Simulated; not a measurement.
YBiS3 (model cell, started as cubic perovskite with Y in the octahedra): the cell at rest. The structure is cubic, space group Pm-3m (No. 221). Conventional cell: a = 5.100 Å, b = 5.100 Å, c = 5.100 Å, α = 90.00°, β = 90.00°, γ = 90.00°. Bi has 12 S at 3.61 Å nearest. Y has 6 S at 2.55 Å nearest. Nearest to S lie 2 Y at 2.55 Å. Farther neighbours and most contacts between anions are not listed. The calculation used DFT PBEsol, scalar-relativistic, plane waves, PAW; PAW set soft_1, with cutoff 420 eV, 8×8×8 k-mesh, Methfessel-Paxton occupations, smearing width 0.2 eV, PAW set soft 1 in one of its runs. The space group after relaxation (within 0.01 Å) is Pm-3m, the lattice constant a is 5.100 Å and the lattice constant b is 5.100 Å. The lattice constant c is 5.100 Å. The volume per atom is 26.5 Å³. It took 4 runs, 5.3 s in all on 8 threads of AMD EPYC 9B45 (Zen 5), shared host (the runs of this entry). The forces vanish by symmetry and the pressure is 0.002 GPa, within the tolerances set. The cell now holds 26.54 Å³/atom. The relaxation keeps the symmetry of its start, so it says nothing on stability against lower symmetry. The structure was built from a prototype and need not be the compound's stable phase. Spin-orbit coupling is left out, which can matter for the heavy elements here. The PAW files were made for PBE and serve the other functionals too. The starting cell was built on a prototype and not taken from a measurement, so the phase need not exist.

[Hosts, paths, dates, database ids (printed as entryN), source tags and the programs' standing remarks are cut or masked in the printed files.]
